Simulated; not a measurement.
**Quasiparticle gap of Ti2CO2 (MXene monolayer)**

How far does one-shot GW move the PBE gap of Ti2CO2 (MXene monolayer)?

Main program and level: unnamed code; PBE, then G0W0 on it, plane waves, PAW.

This is a report of a sequence of runs, with most program output left out.

In doubt: masses and optical values from hybrid runs of this build are listed as unsure (in some of the runs), which bears on the screening that GW takes from such a start.

## (1) Starting point

The cell holds 5 atoms: 1 C, 2 Ti and 2 O. Its edges and angles: a = 3.030 Å, b = 3.030 Å, c = 36.200 Å, α = 90.0°, β = 90.0°, γ = 120.0°. It derives from C1O2Ti2. Vacuum lies along c.

The start is a generated structure, not a measured one. At the settings of the band run the largest force is still 0.10 eV/Å. The Coulomb interaction is cut off across the vacuum.

## (2) Relaxing the structure

The structure is relaxed first.

This step: DFT, PBE-D3(BJ), plane waves, PAW; PAW set soft_1.

input.yaml

```yaml
crystal:
  lattice:
    - [3.03, 0.0, 0.0]
    - [-1.515, 2.6240569735, 0.0]
    - [0.0, 0.0, 36.2]
  atoms:
    - { symbol: C, position: [0.0, 0.0, 0.5] }
    - { symbol: Ti, position: [0.3333333333, 0.6666666667, 0.5359116022] }
    - { symbol: Ti, position: [0.6666666667, 0.3333333333, 0.4640883978] }
    - { symbol: O, position: [0.6666666667, 0.3333333333, 0.5621546961] }
    - { symbol: O, position: [0.3333333333, 0.6666666667, 0.4378453039] }
  periodic: [true, true, false]
kpoints:
  mp_grid: { grid: [9, 9, 1] }
hamiltonian:
  xc: pbe
  dispersion: d3bj
  pseudopotentials: { kind: paw, paw: { folder: soft_1 } }
scf:
  occupations: { method: fermi_dirac, width: 0.02 }
relax:
  f_tol: 0.01
  max_steps: 100
  cell: {}
output:
  write_density: true
  write_potential: true
  elf: true
  volumetric_format: npy
```

Started as:

```console
$ dft run input.yaml --threads 3 --pin off --max-ram 92160MiB --backend cuda --events-out ev --progress --plain --runs-dir out --devices 1 --max-vram 13GiB
```

It took 20 s on 1 × NVIDIA H100 80GB HBM3 (shared by 6 runs) with 3 threads of AMD EPYC 7R13 (Zen 3), shared host; peak memory 1 GiB.

Relaxation path:

```csv
step,energy less that of the first step (eV),largest force component (eV/Å),volume (Å³)
1,0.0000,0.6889,287.82
2,-0.0351,0.2431,286.02
3,-0.0396,0.1221,283.13
4,-0.0405,0.0049,284.15
5*,-0.0390,0.0054,284.15
6,-0.0391,0.0016,284.09
7*,-0.0390,0.0016,284.09
```

Relaxation steps marked * repeat the geometry before them on a plane-wave basis chosen anew for their cell, so energy and pressure can jump there.

Forces are held to the 12 operations that the run works with; a distortion that breaks them can't arise in this run.

```
cell as run  before  after  change
      a (Å)   3.030  3.010  -0.7 %
      b (Å)   3.030  3.010  -0.7 %
```

The atoms that moved most (Å, along periodic axes as changes of fractional coordinates times the final cell, across vacuum about the mean position):

```
atom     dx     dy      dz  length
  O4  0.000  0.000  -0.035   0.035
  O5  0.000  0.000   0.035   0.035
```

Final coordinates:

```xyz
5
Lattice="3.0103 0.0000 0.0000 -1.5051 2.6070 0.0000 0.0000 0.0000 36.2000" Properties=species:S:1:pos:R:3
C     0.0000    0.0000   18.1000
Ti    0.0000    1.7380   19.4013
Ti    1.5051    0.8690   16.7987
O     1.5051    0.8690   20.3153
O     0.0000    1.7380   15.8847
```

The program's warnings for this run: band table not solved further; xc potential rough in thin density.

## (3) Bands along the symmetry lines

Levels along a band path and on the mesh show where this functional puts the band edges.

This step: DFT, PBE, plane waves, PAW; PAW set soft_1.

The cell differs from the one that the last finished run ended in (c 36.200 → 32.100 Å).

input.yaml

```yaml
crystal:
  lattice:
    - [3.0102786334, 0.0, 0.0]
    - [-1.5051393167, 2.606977769, 0.0]
    - [0.0, 0.0, 32.1]
  atoms:
    - { symbol: C, position: [0.0, 0.0, 0.5] }
    - { symbol: Ti, position: [0.3333333333, 0.6666666667, 0.5405404827] }
    - { symbol: Ti, position: [0.6666666667, 0.3333333333, 0.4594595173] }
    - { symbol: O, position: [0.6666666667, 0.3333333333, 0.5690138949] }
    - { symbol: O, position: [0.3333333333, 0.6666666667, 0.4309861051] }
  periodic: [true, true, false]
kpoints:
  mp_grid: { grid: [9, 9, 1] }
  band_path:
    path:
      - [0, 0, 0]
      - [0.5, 0, 0]
      - [0.3333333333333, 0.3333333333333, 0]
      - [0, 0, 0]
    npoints: 10
hamiltonian:
  xc: pbe
  pseudopotentials: { kind: paw, paw: { folder: soft_1 } }
scf:
  occupations: { method: fermi_dirac, width: 0.02 }
  n_extra_bands: 5
output:
  eigenvalues: true
  forces: true
  stress: true
  write_density: true
  write_potential: true
  elf: true
  volumetric_format: npy
```

Elapsed: 13 s, on 1 × NVIDIA H100 80GB HBM3 (shared by 6 runs) with 3 threads; peak memory 0.99 GiB.

This step gave:

* filled bands: 20
* gap: 0.3037 eV
* valence top at: Γ
* conduction bottom at: M
* least direct gap: 0.6600 eV
* cell height: 32.10 Å
* thickness between outer atoms: 4.431 Å
* ionisation potential (top face): 5.834 eV
* electron affinity (top face): 5.530 eV

Over mesh and path the gap is 0.304 eV, from k = Γ to k = (0.500, 0.000, 0.000). The least direct gap found is 0.660 eV, at k = Γ. The program's warnings for this run: xc potential rough in thin density.

The electronic bands at the labelled points (eV, zero at the top of the highest nominally filled band):

```
  point  band 17  band 18  band 19  band 20  band 21  band 22  band 23  band 24
      Γ    -4.51    -1.14     0.00     0.00     0.66     0.66     1.49     1.49
halfway    -3.94    -2.87    -1.42    -1.41     0.59     1.49     1.81     2.41
      M    -4.08    -3.59    -1.89    -1.52     0.30     1.59     2.23     2.27
halfway    -4.13    -3.43    -2.49    -2.18     0.88     1.61     1.92     2.39
      K    -4.09    -3.17    -2.87    -2.87     1.19     1.62     1.62     2.44
halfway    -3.91    -2.87    -2.16    -1.58     0.80     1.66     1.90     2.23
      Γ    -4.51    -1.14     0.00     0.00     0.66     0.66     1.49     1.49
```

Electrostatic potential energy in the ca plane at fractional y = 0.333, with atoms of Ti and O within 0.2 Å of it. With pseudopotentials it is smooth inside the atoms' cores, unlike the true potential.

Ten even steps from '0' (-44 eV) to '9' (0 eV), each cell a mean:
```
99999999999999999863126888877668999999999999
99999999999999999730002788886103899999999999
99999999999999998720001689984001899999999999
99999999999999999740003788886104999999999999
99999999999999999874236888877778999999999999
99999999999999999887778887655789999999999999
99999999999999999888888877644689999999999999
99999999999999999887778888756789999999999999
```
Columns run along c (16.0 Å, from fractional 0.23 to 0.73 of the cell; values clipped at the 3rd and 97th percentile), rows up along a (3.0 Å). Atoms in or near the plane, at fractional coordinates: Ti at (0.46, 0.67), O at (0.57, 0.67).

Valence density in the ca plane at fractional y = 0.333, with atoms of Ti and O within 0.2 Å of it. It is the smooth field of the valence electrons, not physical close to the nuclei.

Values in units of 1e0 e/Å³, 5 rows by 16 columns, each cell a mean:
```
0.0 0.0 0.0 0.0 0.0 0.0 0.4 2.9 0.4 0.2 1.1 1.1 0.0 0.0 0.0 0.0
0.0 0.0 0.0 0.0 0.0 0.0 0.8 8.6 0.8 0.2 3.1 3.4 0.1 0.0 0.0 0.0
0.0 0.0 0.0 0.0 0.0 0.0 0.4 3.1 0.5 0.2 1.2 1.2 0.0 0.0 0.0 0.0
0.0 0.0 0.0 0.0 0.0 0.1 0.4 0.3 0.4 0.5 0.4 0.1 0.0 0.0 0.0 0.0
0.0 0.0 0.0 0.0 0.0 0.1 0.4 0.3 0.4 0.5 0.4 0.1 0.0 0.0 0.0 0.0
```
Columns run along c (16.0 Å, from fractional 0.23 to 0.73 of the cell), rows up along a (3.0 Å). Atoms in or near the plane, at fractional coordinates: Ti at (0.46, 0.67), O at (0.57, 0.67).

## (4) G0W0 on the 9×9×1 mesh

G0W0 replaces the xc potential by a self-energy built once from the orbitals of the start. Levels are corrected in the window of bands that the input names, at points of the mesh.

This step: G0W0 on PBE, plane waves, PAW; PAW set soft_1.

input.yaml, the sections that differ from step 3:

```yaml
kpoints:
  mp_grid: { grid: [9, 9, 1] }
scf:
  occupations: { method: fixed }
  convergence: { dr2_threshold: 1.0e-10 }
gw:
  n_empty_bands: 335
  ecut_chi: 70.0
  qp_bands: [v2, c2]
  qp_kpoints: band_edges
  screening: { model: contour_deformation }
# crystal, hamiltonian: as in step 3
# output: removed
```

Run time: 43 s. Hardware: 1 × NVIDIA H100 80GB HBM3 (shared by 6 runs) with 3 threads; peak memory 1.8 GiB.

This step gave:

| Item | Value |
| --- | --- |
| bands summed | 355 |
| plane waves in the screening matrix | 319 |
| q-points in the mesh | 81 |
| G0W0 gap over the corrected points | 1.197 eV |
| k of the valence top | 0, 0, 0 |
| k of the conduction bottom | 0, 0.4444, 0 |
| starting gap on the mesh | 0.3199 eV |
| Z at the valence top | 0.6560 |
| Z at the conduction bottom | 0.6380 |
| least direct G0W0 gap over the corrected points | 1.622 eV |

Over 10 of 12 irreducible mesh points the G0W0 gap is 1.197 eV, from k = Γ to k = (0.000, 0.444, 0.000). The PBE gap of this run on the mesh is 0.320 eV. The two states that bound the G0W0 gap lie that far apart at the start, so the correction of the gap is 1.197 − 0.320 = +0.877 eV. The program's warnings for this run: metallic iterate. The program marks 12 of the 40 corrected levels as in doubt (energies apart), among them the conduction bottom.

Labels follow the order of the start: v1 is the top filled band, c1 the lowest empty one; levels that stay degenerate share a row, the window can cut a multiplet, doubted levels are not marked in this list, bands outside the window were not corrected, and the list may be a part of the corrected levels. Levels before and after the correction, in eV, zero at the valence-band top of each column:

```
           conduction bottom  valence top
Kohn-Sham               0.32         0.00
     G0W0               1.20         0.00
```

```
                    level  occupation  energy (eV)
Kohn-Sham         Γ v2-v1           2        0.000
Kohn-Sham         Γ c1-c2           0        0.660
Kohn-Sham  (0 0.444 0) v2           2       -1.902
Kohn-Sham  (0 0.444 0) v1           2       -1.538
Kohn-Sham  (0 0.444 0) c1           0        0.320
Kohn-Sham  (0 0.444 0) c2           0        1.618
     G0W0         Γ v2-v1           2        0.000
     G0W0         Γ c1-c2           0        1.622
     G0W0  (0 0.444 0) v2           2       -2.122
     G0W0  (0 0.444 0) v1           2       -1.673
     G0W0  (0 0.444 0) c1           0        1.197
     G0W0  (0 0.444 0) c2           0        2.558
```

The parts of the quasiparticle energy for the two states that bound the G0W0 gap, in eV on the run's own scale (QP = start + Σx + Σc − Vxc, with Σc at the quasiparticle energy):

```
             edge                      k  band   start       Σx      Σc      Vxc      Z      QP
      valence top                      Γ    19  −5.834  −19.324   1.199  −18.429  0.656  −5.529
conduction bottom  (0.000, 0.444, 0.000)    21  −5.514  −14.226  −4.543  −19.950  0.638  −4.332
```

## (5) Spin-orbit coupling

This run has two-component orbitals with spin-orbit coupling.

This step: DFT, PBE with spin-orbit coupling, plane waves, PAW; PAW set soft_1.

Changes to input.yaml since step 4:

```diff
@@ -14,13 +14,17 @@
   mp_grid: { grid: [9, 9, 1] }
+  band_path:
+    path: [[0.0, 0.0, 0.0], [0.5, 0.0, 0.0], [0.3333333333, 0.3333333333, 0.0]]
+    npoints: 1
 hamiltonian:
   xc: pbe
-  pseudopotentials: { kind: paw, paw: { folder: soft_1 } }
+  pseudopotentials: { kind: paw_fr, paw: { folder: soft_1 } }
 scf:
-  occupations: { method: fixed }
-  convergence: { dr2_threshold: 1.0e-10 }
-gw:
-  n_empty_bands: 335
-  ecut_chi: 70.0
-  qp_bands: [v2, c2]
-  qp_kpoints: band_edges
-  screening: { model: contour_deformation }
+  occupations: { method: fermi_dirac, width: 0.02 }
+  n_extra_bands: 10
+magnetization:
+  noncollinear: true
+  spin_orbit: true
+output:
+  eigenvalues: true
+  forces: true
+  stress: true
```

The job ended after 8.7 s (1 × NVIDIA H100 80GB HBM3 (shared by 6 runs) with 3 threads; peak memory 1 GiB; 13 s of CPU time).

Numbers from this step:

| Property | Result |
| --- | --- |
| gap | 0.2951 eV |
| valence top at | Γ |
| conduction bottom at | M |
| least direct gap | 0.6503 eV |
| cell height | 32.10 Å |
| thickness between outer atoms | 4.431 Å |
| ionisation potential (top face) | 5.825 eV |
| electron affinity (top face) | 5.530 eV |

Over mesh and listed points the gap is 0.295 eV, from k = Γ to k = (0.500, 0.000, 0.000). The least direct gap found is 0.650 eV, at k = Γ. PBE+SOC against PBE: 0.295 − 0.304 = −0.009 eV, with the same mesh, set of files (read in its fully relativistic form for the spin-orbit run) and cutoff, and both edges at the same k points. The spin-orbit run sees mesh and listed points alone, so its gap is an upper bound: the coupling can move an edge off these points, and the change over the zone, its sign included where it is small, is not known.

## (6) The runs together

Each gap is the least one over the points named; times are wall times on shared hosts, not benchmarks. A G0W0 time includes the run's own self-consistent start. Runs with listed points see these and the mesh alone, so an edge that moves elsewhere is missed. Rows marked * are further runs, not shown as steps, whose inputs differ from the G0W0 step on the same start in the columns given; solver thresholds can differ too. Rows marked ? have an edge level that the program doubts.

| level | mesh | files, cutoff | bands summed, screening | points | gap (eV) | valence top | conduction bottom | least direct gap (eV) | time |
| --- | --- | --- | --- | --- | --- | --- | --- | --- | --- |
| PBE | 9×9×1 | soft_1 PAW, 420 eV | - | mesh and path | 0.304 | Γ | (0.500, 0.000, 0.000) | 0.660 | 13 s |
| PBE+SOC | 9×9×1 | soft_1 PAW, 420 eV | - | mesh and listed points | 0.295 | Γ | (0.500, 0.000, 0.000) | 0.650 | 8.7 s |
| G0W0@PBE*? | 9×9×1 | soft_1 PAW, 420 eV | 153, 38 eV | 10 of 12 irreducible mesh points | 1.191 | Γ | (0.000, 0.444, 0.000) | 1.654 | 23 s |
| G0W0@PBE? | 9×9×1 | soft_1 PAW, 420 eV | 355, 70 eV | 10 of 12 irreducible mesh points | 1.197 | Γ | (0.000, 0.444, 0.000) | 1.622 | 43 s |

## (7) Summary of results

| Item | Value |
| --- | --- |
| PBE gap over mesh and path | 0.304 eV, from k = Γ to k = (0.500, 0.000, 0.000) |
| G0W0@PBE gap over 10 of 12 irreducible mesh points | 1.197 eV, from k = Γ to k = (0.000, 0.444, 0.000) |
| PBE+SOC gap over mesh and listed points | 0.295 eV |
| GW settings | 9×9×1 mesh, 335 empty bands, screening to 70 eV, PAW set soft_1 files |
| known limits | finite bands, screening cutoff and k mesh; no spin-orbit coupling in G0W0; screening cutoff under 40 eV in some runs |

What this shows: Over 10 of 12 irreducible mesh points the G0W0 gap is 1.197 eV, from k = Γ to k = (0.000, 0.444, 0.000). The PBE gap of this run on the mesh is 0.320 eV. The two states that bound the G0W0 gap lie that far apart at the start, so the correction of the gap is 1.197 − 0.320 = +0.877 eV. The valence state moves by −5.529 − (−5.834) = +0.305 eV and the conduction state by −4.332 − (−5.514) = +1.182 eV, on the run's own scale; how far single levels stand from their limit in bands is not shown. Over mesh and path, PBE puts the conduction bottom at k = (0.500, 0.000, 0.000), where no G0W0 correction was computed. The G0W0 gap over the whole zone is therefore not known from this run; at its settings it can only be equal to or under the 1.197 eV found, and no correction is carried over from another point. For the start itself the gap is 0.304 eV over mesh and path and 0.320 eV on the mesh of the G0W0 run. From 153 bands and 38 eV to 355 bands and 70 eV the gap moves by 1.197 − 1.191 = +0.006 eV; bands and screening cutoff rise together, so their parts are not told apart. Two runs can't test a law of convergence, so the limit is not known. G0W0 on other starts in this series, not shown as steps and not all at these settings: 1.343 eV on HSE06 (9×9×1, soft_1 PAW, 175 bands, 42 eV). PBE+SOC against PBE: 0.295 − 0.304 = −0.009 eV, with the same mesh, set of files (read in its fully relativistic form for the spin-orbit run) and cutoff, and both edges at the same k points. The spin-orbit run sees mesh and listed points alone, so its gap is an upper bound: the coupling can move an edge off these points, and the change over the zone, its sign included where it is small, is not known. What spin-orbit coupling does to the G0W0 levels was not computed, so no sum with the G0W0 gap is formed. For the G0W0 step: the program's warnings for this run: metallic iterate. The program marks 12 of the 40 corrected levels as in doubt (energies apart), among them the conduction bottom. For the further run with 153 bands on the 9×9×1 mesh, the program warns: metallic iterate. The G0W0 runs are scalar-relativistic. No pair of G0W0 runs that differ in the mesh alone is shown (9×9×1 is a supercell whose nearest images lie 27 Å apart), so the error from the mesh is not known here. G0W0 is shown with one set of atomic data (soft_1 PAW), so the error from the files is not known here. A screening cutoff under 40 eV is crude: G0W0@PBE with 153 bands at 38 eV.

[Paths, hosts, dates, memory and timing lines, banners, echoed tables and standing remarks are left out of the program output.]

[Logs are printed without paths, hosts, clocks, repeated set-up lines and the standing remarks that a program may print on its own settings, such as how far it seeks lower states.]

[Runs of the session that timed out or met a known fault of the program may be left out.]

[Cells called generated may have been cut or substituted from an entry of the Crystallography Open Database or the Materials Project.]

[Hosts, paths, dates, database ids (printed as entryN), source tags and the programs' standing remarks are cut or masked in the printed files.]
